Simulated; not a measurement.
Consider PbF2 (model cell, started as rutile), space group P4_2/mnm.

It takes space group P4_2/mnm (No. 136, tetragonal). Conventional cell: a = 5.596 Å, b = 5.596 Å, c = 3.888 Å, α = 90.00°, β = 90.00°, γ = 90.00°. Nearest to Pb lie 6 F at 2.44 to 2.47 Å. Nearest to F lie 3 Pb at 2.44 to 2.47 Å. Farther neighbours and most contacts between anions are not listed.

```xyz
6
Lattice="5.5956 0.0000 0.0000 0.0000 5.5956 0.0000 0.0000 0.0000 3.8881" Properties=species:S:1:pos:R:3 pbc="T T T"
Pb    0.0000    0.0000    0.0000
Pb    2.7978    2.7978    1.9440
F     1.7219    1.7219    0.0000
F     3.8736    3.8736    0.0000
F     4.5197    1.0759    1.9440
F     1.0759    4.5197    1.9440
```

Computed with an electronic-structure code: DFT PBEsol, scalar-relativistic, plane waves, PAW. Settings: cutoff 420 eV, 4×4×6 k-mesh, fixed occupations. Spin-orbit coupling is left out, which can matter for the heavy elements here. The starting cell was built on a prototype and not taken from a measurement, so the phase need not exist.

**Question.** Give the static dielectric tensor (ions relaxed, fixed cell) at this level of theory.

With one main axis (tetragonal system), two principal values must be equal and the third, along that axis, is free. Polar modes add to the electronic screening, so the static value lies above ε∞ (3.14 on average), here by 16.46. The principal values of the static dielectric tensor (ions relaxed, fixed cell) are 15.51, 15.51 and 27.77.

Static dielectric tensor (ions relaxed, fixed cell):

```
15.51  0.00  0.00
 0.00 15.51  0.00
 0.00  0.00 27.77
```

Measured cost: 2.1 min on 8 threads of Arm Neoverse V2, shared host (DFPT phonons and Raman tensors, PBEsol, PbF2, 6 atoms, k-mesh 4×4×6, cutoff 420 eV).

[Logs are printed without paths, hosts, clocks, repeated set-up lines and the standing remarks that a program may print on its own settings, such as how far it seeks lower states.]

[Hosts, paths, dates, database ids (printed as entryN), source tags and the programs' standing remarks are cut or masked in the printed files.]
